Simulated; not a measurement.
# Thickness series of a Os/BeO/Rh junction, part 4 of 5

Aim: the conductance of Os/BeO/Rh junctions as the barrier thickens. The lower electrode is Os hcp(0001), the upper one Rh fcc(111); the barrier is BeO wurtzite(0001) (whole bilayers). In the first transport cell, after relaxation, the nearest pair of electrode and barrier is Os–O at 2.15 Å, along the normal, at the lower face and Rh–Be at 2.46 Å, along the normal, at the upper one. All share a net of side 2.75 Å, which strains the lower electrode by +0.0 %, the upper one by +1.5 % and the barrier by +1.5 %, against typed lattice constants near PBE's. The first steps treat the bulk electrodes alone.

PBE DFT, plane waves, PAW files (the session's first sound run).

So far, transmission at the Fermi level (a spin, zone mean): step 5 (transmission over a wide range of energy) 2.1e-5. Also channels of the lower lead: step 5 1.23.

## Step 6: Conductance on a fine mesh, atomic planes in the barrier 4, gap between the electrodes 7.29 Å

Level of this step: PBE DFT, plane waves, PAW files; ballistic transmission by layer matching between semi-infinite leads.

System of this step: Os/BeO/Rh. The cell holds 23 atoms: 11 Os, 2 O, 2 Be and 8 Rh. Cell: a = 2.750 Å, b = 2.750 Å, c = 58.318 Å, α = 90.0°, β = 90.0°, γ = 120.0°. Regions: left electrode, 11 atoms (11 Os); barrier, 4 atoms (2 O and 2 Be); right electrode, 8 atoms (8 Rh). Vacuum lies along c.

The conductance needs T(E) within ten thermal energies of the Fermi level, on steps under 1.5 kT, and a finer mesh (30×30), since the current can rest on few wavevectors.

Input file input.yaml:

```yaml
crystal:
  lattice:
    - [2.75, 0.0, 0.0]
    - [-1.375, 2.3815698604, 0.0]
    - [0.0, 0.0, 58.317681903]
  atoms:
    - { symbol: Os, position: [0.33333333, 0.66666667, 0.1200322059] }
    - { symbol: Os, position: [0.0, 0.0, 0.1573482891] }
    - { symbol: Os, position: [0.33333333, 0.66666667, 0.1946643724] }
    - { symbol: Os, position: [0.0, 0.0, 0.2319804557] }
    - { symbol: Os, position: [0.33333333, 0.66666667, 0.2692965389] }
    - { symbol: Os, position: [0.0, 0.0, 0.3066126222] }
    - { symbol: Os, position: [0.33333333, 0.66666667, 0.3439287055] }
    - { symbol: Os, position: [0.0, 0.0, 0.3812447887] }
    - { symbol: Os, position: [0.33333333, 0.66666667, 0.418560872] }
    - { symbol: Os, position: [0.0, 0.0, 0.4558769552] }
    - { symbol: Os, position: [0.33333333, 0.66666667, 0.4916537823] }
    - { symbol: O, position: [0.33333333, 0.66666667, 0.5285468781] }
    - { symbol: Be, position: [0.66666667, 0.33333333, 0.5367916207] }
    - { symbol: O, position: [0.66666667, 0.33333333, 0.5656266106] }
    - { symbol: Be, position: [0.33333333, 0.66666667, 0.5745387684] }
    - { symbol: Rh, position: [0.33333333, 0.66666667, 0.6166570297] }
    - { symbol: Rh, position: [0.66666667, 0.33333333, 0.6541147833] }
    - { symbol: Rh, position: [0.0, 0.0, 0.6917569518] }
    - { symbol: Rh, position: [0.33333333, 0.66666667, 0.7293991202] }
    - { symbol: Rh, position: [0.66666667, 0.33333333, 0.7670412887] }
    - { symbol: Rh, position: [0.0, 0.0, 0.8046834572] }
    - { symbol: Rh, position: [0.33333333, 0.66666667, 0.8423256257] }
    - { symbol: Rh, position: [0.66666667, 0.33333333, 0.8799677941] }
kpoints:
  mp_grid: { grid: [12, 12, 1] }
scf:
  occupations: { method: fermi_dirac, width: 0.1 }
  max_iter: 150
hamiltonian:
  xc: pbe
output:
  transmission:
    kmesh: [30, 30]
    e_range: [-0.26, 0.27]
    de: 0.0375
    leads: [[4, 6], [19, 20]]
```

On the command line:

```sh
> dft run input.yaml --threads 4 --pin off --max-ram 12288MiB --backend cpu --events-out ev --progress --plain --runs-dir out
```

Numbers of over 12 decimals in the logs are rounded to 6 here.

Output:

```text
[...]
Crystal: 23 atoms, lattice volume = 381.941 Å³
Basis set: ecut = 420 eV, 7473 PW (Γ)
Bands: 197, of which v1, the nominal top of the filled ones, is band 164 counted from 1 (163 counted from 0)
Symmetry: 6 space group operations
[...]
k-points: 19 of 144 (time reversal used)
[...]
SCF iter   1: F=—  HF=-177778.498466 eV  |F-HF|=—  |Δ(HF+E_count)|=         —  Δρ=5.58e-2  dr2=2.82e3  ethr=1.77e-3  ⟨swp⟩=7.1  Hψ=15165  notcnv=0  defer=54
[...]
SCF iter  10: F=-177775.526744 eV  HF=-177775.526744 eV  |F-HF|=2.99e-8  |Δ(HF+E_count)|=   2.19e-8  Δρ=1.92e-6  dr2=4.07e-8  ethr=3.05e-11  ⟨swp⟩=11.2  Hψ=11375  notcnv=0
SCF 1 converged in 10 iterations: F = -177775.526744 eV  dr2 = 4.07e-8
[...]
transmission: 487 of 4823 steps passed
transmission: 968 of 4823 steps passed
[...]
transmission: 4823 of 4823 steps passed
SCF converged after 10 iterations
Free energy (F): -177775.526744 eV
[...]
Internal energy: -177774.868713 eV  (E = F + TS)
E sigma→0 (E₀):  -177775.197729 eV
Entropy (-TS):   -0.658031 eV (-28.610 meV/atom)
Fermi energy:    16.366301 eV
[...]
--- Band table (eV; the first three rows and the last of 19) ---
  k-point 0: bands = [... 160 lower, 15.3593, 15.3593, 15.3776, 15.3776, 15.4592, 15.4592, 15.6186, 15.6186, ... 29 higher]
  k-point 1: bands = [... 160 lower, 15.1415, 15.1826, 15.1987, 15.2793, 15.3464, 15.3613, 15.5338, 15.5442, ... 29 higher]
  k-point 2: bands = [... 160 lower, 14.9503, 14.9680, 15.0286, 15.0465, 15.1192, 15.2765, 15.2799, 15.3820, ... 29 higher]
  k-point 18: bands = [... 160 lower, 16.5025, 16.5563, 16.7104, 16.7253, 16.7539, 16.8420, 17.2489, 17.5636, ... 29 higher]
--- Transmission ---
  basis      : 55 plane waves across, 53 finite elements along
  points     : 91, standing for a mesh of 30 x 30
  filling    : by the input's occupations and mesh, since the crystals that have channels conduct as metals do. If one of these is a semiconductor, that mesh has misplaced its level
[...]
filled         : 15.2 meV under the level at which it is neutral
    channels       : 1.221111e0 a spin
    conductance    : 1.4199e15 S/m² at 300 K; may be off by some 0.0 % by where its bands' edges are placed, 3.1 % from the k-mesh, 0.1 % from the distance to neutral
    slowest decay  : 0.0742 /Å at (0.2667, 0.0667)
[...]
filled         : 17.5 meV under the level at which it is neutral
    channels       : 1.766667e0 a spin
[...]
slowest decay  : 0.0509 /Å at (0.4000, 0.2000)
  junction   : crystal 0 to crystal 1, 17.49 to 42.94 Å
    transmission   : 3.301350e-3 a spin
    conductance    : 5.2812e12 S/m² at 300 K (4.0433e12 on every other point, 5.2827e12 on every other energy)
    error estimate : 0.0 % from the energy spacing and 0.7 % from band edges of the leads and from resonances (wavevectors taken as independent; lower de), 28.4 % from the k-mesh, 93.7 % from the steps of its leads' Hamiltonians or their offsets (lay more layers), 6.1 % from the distance to neutral
    resistance     : 1.8876e-1 Ω µm² beyond half of each lead's own
```

Elapsed: 2 min, on 4 threads of Arm Neoverse V2, shared host; peak memory 2.2 GiB.

Numbers from this step:

```yaml
free_energy: -177775.5267 eV
fermi_energy: 16.37 eV
transmission_at_the_fermi_level_a_spin_zone_mean: 0.003301
channels_of_the_lower_lead: 1.221
channels_of_the_upper_lead: 1.767
potential_step_in_the_lower_lead: 50.8 meV
ballistic_conductance_of_the_lower_lead: 1.42e15 S/m²
potential_step_in_the_upper_lead: 13.2 meV
ballistic_conductance_of_the_upper_lead: 2.11e15 S/m²
junction_conductance: 5.28e12 S/m²
error_estimates_by_source_in_the_log_s_order: 0, 0.7, 28.4, 93.7, 6.1 %
resistance_area_product_beyond_the_leads: 0.1888 Ω um²
```

One spin. Transmission, zone mean against energy, zero at the Fermi level:

```csv
energy (eV),"transmission, zone mean"
-0.260,0.00721
-0.223,0.0102
-0.185,0.0107
-0.147,0.00662
-0.110,0.0100
-0.072,0.00458
-0.035,0.00320
0.003,0.00330
0.040,0.00756
0.077,0.00347
0.115,0.00304
0.152,0.00341
0.190,0.00330
0.228,0.00318
0.265,0.00316
```

One spin. Table of open channels, zone mean by energy, zero at the Fermi level:

```csv
energy (eV),lower lead,upper lead
-0.260,1.28,1.71
-0.223,1.26,1.72
-0.185,1.20,1.74
-0.147,1.21,1.77
-0.110,1.21,1.79
-0.072,1.19,1.74
-0.035,1.20,1.73
0.003,1.22,1.77
0.040,1.19,1.83
0.077,1.19,1.82
0.115,1.15,1.85
0.152,1.18,1.9
0.190,1.27,1.95
0.228,1.23,1.97
0.265,1.19,1.97
```

Transmission over k1 and k2. At 0.0025 eV from the Fermi level.

Ten even steps from '0' (0.00 × 1e-2) to '9' (2.71 × 1e-2), each cell a mean:
```
775200000000014753010000000010
633100000000001236010000000010
000000000000000000000000000000
000000002100200000000000000000
110000001111111000000110000000
100002101111111111200001000000
010000111112221111100000100000
000000111122222221110000000010
300002111221111112211120000130
931000111121100001221110000282
874000001122100000122110000057
746200001112210000112110100024
605100002111221100112211110000
002000000011122111122211110000
000000100000111122222111100001
100000010000211111111111110000
100000001000001011111110100001
000000000000000001100120000000
000000000000000000000000000000
300000000000033100000000000032
901000000001065630000000000256
848000111000085859000111100196
```
Columns: k1 (b1) from -0.5 to 0.467; rows upwards: k2 (b2) from -0.5 to 0.467.

G = 5.3e12 S/m² (1/G = 0.189 Ω µm²). The largest error estimate is 94 %, from the leads' potential steps. In the worse lead the potential repeats within 51 meV, which the program flags as too much for a lead, so G carries that doubt. By hand, Landauer's formula with T at one energy: G = (e²/h) ΣT / A = 3.874e-5 S × 0.00660 / 6.549 Å² = 3.9e12 S/m², with T summed over both spins. The printed value averages T over the Fermi window and is 1.4 times this.

## Step 7: Conductance, 27 atoms

System of this step: Os/BeO/Rh. The cell holds 27 atoms: 11 Os, 4 O, 4 Be and 8 Rh. Its edges and angles: a = 2.750 Å, b = 2.750 Å, c = 62.706 Å, α = 90.0°, β = 90.0°, γ = 120.0°. Regions: left electrode, 11 atoms (11 Os); barrier, 8 atoms (4 O and 4 Be); right electrode, 8 atoms (8 Rh). Vacuum lies along c.

Barrier layers are added or taken out in the middle, and the relaxed faces stay.

Input file input.yaml:

```yaml
crystal:
  lattice:
    - [2.75, 0.0, 0.0]
    - [-1.375, 2.3815698604, 0.0]
    - [0.0, 0.0, 62.7060694067]
  atoms:
    - { symbol: Os, position: [0.33333333, 0.66666667, 0.1116319372] }
    - { symbol: Os, position: [0.0, 0.0, 0.1463365119] }
    - { symbol: Os, position: [0.33333333, 0.66666667, 0.1810410867] }
    - { symbol: Os, position: [0.0, 0.0, 0.2157456614] }
    - { symbol: Os, position: [0.33333333, 0.66666667, 0.2504502362] }
    - { symbol: Os, position: [0.0, 0.0, 0.285154811] }
    - { symbol: Os, position: [0.33333333, 0.66666667, 0.3198593857] }
    - { symbol: Os, position: [0.0, 0.0, 0.3545639605] }
    - { symbol: Os, position: [0.33333333, 0.66666667, 0.3892685352] }
    - { symbol: Os, position: [0.0, 0.0, 0.42397311] }
    - { symbol: Os, position: [0.33333333, 0.66666667, 0.457246151] }
    - { symbol: O, position: [0.33333333, 0.66666667, 0.4915573405] }
    - { symbol: Be, position: [0.66666667, 0.33333333, 0.4992250875] }
    - { symbol: O, position: [0.66666667, 0.33333333, 0.5260421051] }
    - { symbol: Be, position: [0.33333333, 0.66666667, 0.5343502983] }
    - { symbol: O, position: [0.33333333, 0.66666667, 0.5610004147] }
    - { symbol: Be, position: [0.66666667, 0.33333333, 0.5692937494] }
    - { symbol: O, position: [0.66666667, 0.33333333, 0.5960255619] }
    - { symbol: Be, position: [0.33333333, 0.66666667, 0.6043140161] }
    - { symbol: Rh, position: [0.33333333, 0.66666667, 0.643484696] }
    - { symbol: Rh, position: [0.66666667, 0.33333333, 0.6783210264] }
    - { symbol: Rh, position: [0.0, 0.0, 0.7133288658] }
    - { symbol: Rh, position: [0.33333333, 0.66666667, 0.7483367052] }
    - { symbol: Rh, position: [0.66666667, 0.33333333, 0.7833445446] }
    - { symbol: Rh, position: [0.0, 0.0, 0.818352384] }
    - { symbol: Rh, position: [0.33333333, 0.66666667, 0.8533602234] }
    - { symbol: Rh, position: [0.66666667, 0.33333333, 0.8883680628] }
kpoints:
  mp_grid: { grid: [12, 12, 1] }
scf:
  occupations: { method: fermi_dirac, width: 0.1 }
  max_iter: 150
hamiltonian:
  xc: pbe
output:
  transmission:
    kmesh: [30, 30]
    e_range: [-0.26, 0.27]
    de: 0.0375
    leads: [[4, 6], [23, 24]]
```

Output:

```text
[...]
Crystal: 27 atoms, lattice volume = 410.682 Å³
Basis set: ecut = 420 eV, 8039 PW (Γ)
Bands: 207, of which v1, the nominal top of the filled ones, is band 172 counted from 1 (171 counted from 0)
Symmetry: 6 space group operations
[...]
k-points: 19 of 144 (time reversal used)
[...]
SCF iter   1: F=—  HF=-179104.556385 eV  |F-HF|=—  |Δ(HF+E_count)|=         —  Δρ=5.07e-2  dr2=2.96e3  ethr=1.77e-3  ⟨swp⟩=7.1  Hψ=16359  notcnv=0  defer=56
[...]
SCF iter  11: F=-179101.911585 eV  HF=-179101.911585 eV  |F-HF|=7.97e-9  |Δ(HF+E_count)|=   4.28e-9  Δρ=1.17e-6  dr2=1.43e-8  ethr=2.91e-11  ⟨swp⟩=11.1  Hψ=11102  notcnv=0
SCF 1 converged in 11 iterations: F = -179101.911585 eV  dr2 = 1.43e-8
[...]
transmission: 514 of 5096 steps passed
transmission: 1022 of 5096 steps passed
[...]
transmission: 5096 of 5096 steps passed
SCF converged after 11 iterations
Free energy (F): -179101.911585 eV
[...]
Internal energy: -179101.253706 eV  (E = F + TS)
E sigma→0 (E₀):  -179101.582646 eV
Entropy (-TS):   -0.657879 eV (-24.366 meV/atom)
Fermi energy:    15.824118 eV
[...]
--- Band table (eV; the first three rows and the last of 19) ---
  k-point 0: bands = [... 168 lower, 14.8172, 14.8172, 14.8355, 14.8355, 14.9172, 14.9172, 15.0764, 15.0764, ... 31 higher]
  k-point 1: bands = [... 168 lower, 14.6012, 14.6402, 14.6568, 14.7374, 14.8043, 14.8181, 14.9911, 15.0021, ... 31 higher]
  k-point 2: bands = [... 168 lower, 14.4083, 14.4258, 14.4862, 14.5043, 14.5749, 14.7344, 14.7379, 14.8404, ... 31 higher]
  k-point 18: bands = [... 168 lower, 15.9603, 16.0142, 16.1682, 16.1831, 16.2119, 16.3004, 16.7067, 17.0220, ... 31 higher]
--- Transmission ---
  basis      : 55 plane waves across, 56 finite elements along
  points     : 91, standing for a mesh of 30 x 30
[...]
filled         : 15.2 meV under the level at which it is neutral
    channels       : 1.221111e0 a spin
[...]
slowest decay  : 0.0741 /Å at (0.2667, 0.0667)
[...]
filled         : 14.1 meV under the level at which it is neutral
    channels       : 1.766667e0 a spin
[...]
slowest decay  : 0.0404 /Å at (0.4000, 0.2000)
  junction   : crystal 0 to crystal 1, 17.49 to 46.53 Å
    transmission   : 2.735911e-5 a spin
[...]
resistance     : 2.1597e1 Ω µm² beyond half of each lead's own
```

It took 2.3 min on 4 threads; peak memory 2.4 GiB; 8.5 min of CPU time.

Numbers from this step:

| Property | Result |
| --- | --- |
| free energy | -179101.9116 eV |
| Fermi energy | 15.82 eV |
| transmission at the Fermi level (a spin, zone mean) | 2.74e-5 |
| potential step in the lower lead | 50.7 meV |
| potential step in the upper lead | 5.9 meV |
| junction conductance | 4.63e10 S/m² |
| error estimates by source, in the log's order | 0.5, 3.4, 42.4, 89.1, 7.5 % |
| resistance-area product beyond the leads | 21.60 Ω um² |

One spin. Table of transmission, zone mean by energy, zero at the Fermi level:

```csv
energy (eV),"transmission, zone mean"
-0.260,5.4e-5
-0.223,6.8e-5
-0.185,7.1e-5
-0.147,5.5e-5
-0.110,1.2e-4
-0.072,3.8e-5
-0.035,2.7e-5
0.003,2.7e-5
0.040,7.1e-5
0.077,3.9e-5
0.115,2.7e-5
0.152,3.3e-5
0.190,2.4e-5
0.228,2.6e-5
0.265,2.8e-5
```

One spin. The open channels, zone mean by energy, zero at the Fermi level:

```csv
energy (eV),lower lead,upper lead
-0.260,1.28,1.71
-0.223,1.26,1.72
-0.185,1.20,1.75
-0.147,1.21,1.77
-0.110,1.21,1.79
-0.072,1.19,1.75
-0.035,1.20,1.75
0.003,1.22,1.77
0.040,1.19,1.81
0.077,1.19,1.83
0.115,1.15,1.87
0.152,1.18,1.91
0.190,1.27,1.95
0.228,1.23,1.98
0.265,1.19,1.97
```

Transmission over k1 and k2. At 0.0025 eV from the Fermi level.

Ten even steps from '0' (0.00 × 1e-4) to '9' (2.66 × 1e-4), each cell a mean:
```
642300001000022534200000000011
623100100000002137200000000001
000000000000000010000000000000
000000001111100000000000000000
010000111222211110000100000000
020000210000000012000020000000
010000410000000000210000000000
000000410000000000023000100000
300000310001111110001300000241
821000210001100001000020000372
543000010000100000100001000135
634300011000010000110001100032
616200001200001101110001300001
000000100031000011100001400000
000000000003200000000001400000
000000001000120000000001300002
000000001100001111111111100001
000000000000000011222210000000
000000000000000000000000000000
300000000000143010000000000032
811000000000272431000010100323
539100000000293539100010000294
```
Columns: k1 (b1) from -0.5 to 0.467; rows upwards: k2 (b2) from -0.5 to 0.467.

G = 4.6e10 S/m² (1/G = 21.6 Ω µm²), 0.0088 times the step before of this kind. The largest error estimate is 89 %, from the leads' potential steps. In the worse lead the potential repeats within 51 meV, which the program flags as too much for a lead, so G carries that doubt.

## Step 8: Conductance on a fine mesh, atomic planes in the barrier 12, gap between the electrodes 16.07 Å

System of this step: Os/BeO/Rh. The cell holds 31 atoms: 11 Os, 6 O, 6 Be and 8 Rh. Cell: a = 2.750 Å, b = 2.750 Å, c = 67.094 Å, α = 90.0°, β = 90.0°, γ = 120.0°. Regions: left electrode, 11 atoms (11 Os); barrier, 12 atoms (6 O and 6 Be); right electrode, 8 atoms (8 Rh). Vacuum lies along c.

Barrier layers are added or taken out in the middle, and the relaxed faces stay.

Input file input.yaml:

```yaml
crystal:
  lattice:
    - [2.75, 0.0, 0.0]
    - [-1.375, 2.3815698604, 0.0]
    - [0.0, 0.0, 67.0944569104]
  atoms:
    - { symbol: Os, position: [0.33333333, 0.66666667, 0.1043305263] }
    - { symbol: Os, position: [0.0, 0.0, 0.1367652098] }
    - { symbol: Os, position: [0.33333333, 0.66666667, 0.1691998933] }
    - { symbol: Os, position: [0.0, 0.0, 0.2016345767] }
    - { symbol: Os, position: [0.33333333, 0.66666667, 0.2340692602] }
    - { symbol: Os, position: [0.0, 0.0, 0.2665039437] }
    - { symbol: Os, position: [0.33333333, 0.66666667, 0.2989386272] }
    - { symbol: Os, position: [0.0, 0.0, 0.3313733107] }
    - { symbol: Os, position: [0.33333333, 0.66666667, 0.3638079942] }
    - { symbol: Os, position: [0.0, 0.0, 0.3962426777] }
    - { symbol: Os, position: [0.33333333, 0.66666667, 0.4273394585] }
    - { symbol: O, position: [0.33333333, 0.66666667, 0.4594064865] }
    - { symbol: Be, position: [0.66666667, 0.33333333, 0.4665727159] }
    - { symbol: O, position: [0.66666667, 0.33333333, 0.4916357367] }
    - { symbol: Be, position: [0.33333333, 0.66666667, 0.4994005233] }
    - { symbol: O, position: [0.33333333, 0.66666667, 0.5243075593] }
    - { symbol: Be, position: [0.66666667, 0.33333333, 0.5320584592] }
    - { symbol: O, position: [0.66666667, 0.33333333, 0.5570418478] }
    - { symbol: Be, position: [0.33333333, 0.66666667, 0.5648066344] }
    - { symbol: O, position: [0.33333333, 0.66666667, 0.5897136704] }
    - { symbol: Be, position: [0.66666667, 0.33333333, 0.5974645703] }
    - { symbol: O, position: [0.66666667, 0.33333333, 0.6224479589] }
    - { symbol: Be, position: [0.33333333, 0.66666667, 0.6301942976] }
    - { symbol: Rh, position: [0.33333333, 0.66666667, 0.6668029756] }
    - { symbol: Rh, position: [0.66666667, 0.33333333, 0.6993607971] }
    - { symbol: Rh, position: [0.0, 0.0, 0.7320789099] }
    - { symbol: Rh, position: [0.33333333, 0.66666667, 0.7647970227] }
    - { symbol: Rh, position: [0.66666667, 0.33333333, 0.7975151354] }
    - { symbol: Rh, position: [0.0, 0.0, 0.8302332482] }
    - { symbol: Rh, position: [0.33333333, 0.66666667, 0.862951361] }
    - { symbol: Rh, position: [0.66666667, 0.33333333, 0.8956694737] }
kpoints:
  mp_grid: { grid: [12, 12, 1] }
scf:
  occupations: { method: fermi_dirac, width: 0.1 }
  max_iter: 150
hamiltonian:
  xc: pbe
output:
  transmission:
    kmesh: [30, 30]
    e_range: [-0.26, 0.27]
    de: 0.0375
    leads: [[4, 6], [27, 28]]
```

Output:

```text
[...]
Crystal: 31 atoms, lattice volume = 439.423 Å³
Basis set: ecut = 420 eV, 8583 PW (Γ)
Bands: 216, of which v1, the nominal top of the filled ones, is band 180 counted from 1 (179 counted from 0)
Symmetry: 6 space group operations
[...]
k-points: 19 of 144 (time reversal used)
[...]
channels       : 1.221111e0 a spin
[...]
slowest decay  : 0.0740 /Å at (0.2667, 0.0667)
[...]
filled         : 14.1 meV under the level at which it is neutral
    channels       : 1.766667e0 a spin
[...]
slowest decay  : 0.0404 /Å at (0.4000, 0.2000)
  junction   : crystal 0 to crystal 1, 17.49 to 50.92 Å
    transmission   : 1.052385e-7 a spin
[...]
resistance     : 6.1214e3 Ω µm² beyond half of each lead's own
[key lines of the parts left out:]
SCF converged after 11 iterations
Free energy (F): -180428.301758 eV
Fermi energy:    15.353070 eV
```

The job ended after 2.6 min (4 threads; peak memory 2.8 GiB; 9.5 min of CPU time).

One spin. The transmission, zone mean by energy, zero at the Fermi level:

```csv
energy (eV),"transmission, zone mean"
-0.260,2.0e-7
-0.223,2.1e-7
-0.185,2.1e-7
-0.147,1.6e-7
-0.110,2.2e-7
-0.072,1.5e-7
-0.035,1.2e-7
0.003,1.1e-7
0.040,2.0e-7
0.077,1.6e-7
0.115,1.2e-7
0.152,1.7e-7
0.190,1.1e-7
0.228,1.1e-7
0.265,1.3e-7
```

G = 1.6e8 S/m² (1/G = 6121 Ω µm²), 0.0035 times the step before of this kind. The largest error estimate is 66 %, from the leads' potential steps. In the worse lead the potential repeats within 51 meV, which the program flags as too much for a lead, so G carries that doubt.

## Step 9: The series together

Times are for 4 threads of Arm Neoverse V2, shared host. The runs compared:

```csv
no.,gap between the electrodes (Å),junction conductance (S/m²),resistance-area product beyond the leads (Ω um²),time,memory (GiB)
1,7.29,5.28e12,0.1888,2 min,2.2
2,11.68,4.63e10,21.60,2.3 min,2.4
3,16.07,1.63e8,6121,2.6 min,2.8
```

The runs together. The transmission, zone mean by energy, zero at the Fermi level:

```csv
energy (eV),7.29,11.68,16.07
-0.260,0.00721,5.4e-5,2.0e-7
-0.223,0.0102,6.8e-5,2.1e-7
-0.185,0.0107,7.1e-5,2.1e-7
-0.147,0.00662,5.5e-5,1.6e-7
-0.110,0.0100,1.2e-4,2.2e-7
-0.072,0.00458,3.8e-5,1.5e-7
-0.035,0.00320,2.7e-5,1.2e-7
0.003,0.00330,2.7e-5,1.1e-7
0.040,0.00756,7.1e-5,2.0e-7
0.077,0.00347,3.9e-5,1.6e-7
0.115,0.00304,2.7e-5,1.2e-7
0.152,0.00341,3.3e-5,1.7e-7
0.190,0.00330,2.4e-5,1.1e-7
0.228,0.00318,2.6e-5,1.1e-7
0.265,0.00316,2.8e-5,1.3e-7
```

[end of part 4 of 5]

[Logs are printed without paths, hosts, clocks, repeated set-up lines and the standing remarks that a program may print on its own settings, such as how far it seeks lower states.]

[Hosts, paths, dates, database ids (printed as entryN), source tags and the programs' standing remarks are cut or masked in the printed files.]
